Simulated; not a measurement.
```
Simulated STM of Pt(110)-(1x3)-Sb surface alloy
1.0
    11.76000    0.00000    0.00000
     0.00000    2.77186    0.00000
     0.00000    0.00000   22.89172
Pt Sb
14 1
Direct
  0.00000 0.00000 0.37131
  0.33333 0.00000 0.37131
  0.66667 0.00000 0.37131
  0.16667 0.50000 0.43186
  0.50000 0.50000 0.43186
  0.83333 0.50000 0.43186
  0.99826 0.00000 0.49195
  0.33507 0.00000 0.49195
  0.66667 0.00000 0.49417
  0.16667 0.50000 0.55755
  0.50972 0.50000 0.56171
  0.82362 0.50000 0.56171
  0.99752 0.00000 0.60888
  0.33581 0.00000 0.60888
  0.66667 0.00000 0.62639
# method: plane-wave DFT, PBE-D3(BJ), built-in PAW; Tersoff-Hamann images (and 3 further levels or steps)
# program: unnamed code
# settings of one run: cutoff 420 eV, 6×22×1 k-mesh, Fermi-Dirac occupations, smearing width 0.05 eV, surface Pt(110)-(1x3)-Sb surface alloy, biases (-0.3, -1, -2, 0.3, 1, 2) V, heights (2.5, 4) Å, PAW set soft 2
# cost: 6 runs, 23 min in all on 4 threads of Arm Neoverse V2, shared host (the runs of this entry)
# notes: The program’s warnings: xc potential rough in thin density. The in-plane cell was held at the value typed in, not relaxed. Spin-orbit coupling is left out, which matters for the bands of elements this heavy.
# work function: 4.68 eV
# filled states, sample bias -0.3 V, setpoint the mean density at 2.5 Å: corrugation 0.68 Å, highest over Pt
# filled states, sample bias -0.3 V, setpoint the mean density at 4 Å: corrugation 0.25 Å, highest over Pt
# filled states, sample bias -1 V, setpoint the mean density at 2.5 Å: corrugation 0.80 Å, highest over Sb
# filled states, sample bias -1 V, setpoint the mean density at 4 Å: corrugation 0.41 Å, highest over Sb
# filled states, sample bias -2 V, setpoint the mean density at 2.5 Å: corrugation 0.93 Å, highest over Sb
# filled states, sample bias -2 V, setpoint the mean density at 4 Å: corrugation 0.54 Å, highest over Sb
# empty states, sample bias +0.3 V, setpoint the mean density at 2.5 Å: corrugation 0.83 Å, highest over Sb
# empty states, sample bias +0.3 V, setpoint the mean density at 4 Å: corrugation 0.39 Å, highest over Sb
# empty states, sample bias +1 V, setpoint the mean density at 2.5 Å: corrugation 0.94 Å, highest over Sb
# empty states, sample bias +1 V, setpoint the mean density at 4 Å: corrugation 0.55 Å, highest over Sb
# empty states, sample bias +2 V, setpoint the mean density at 2.5 Å: corrugation 0.88 Å, highest over Sb
# empty states, sample bias +2 V, setpoint the mean density at 4 Å: corrugation 0.41 Å, highest over Sb
```

[Logs are printed without paths, hosts, clocks, repeated set-up lines and the standing remarks that a program may print on its own settings, such as how far it seeks lower states.]

[Hosts, paths, dates, database ids (printed as entryN), source tags and the programs' standing remarks are cut or masked in the printed files.]
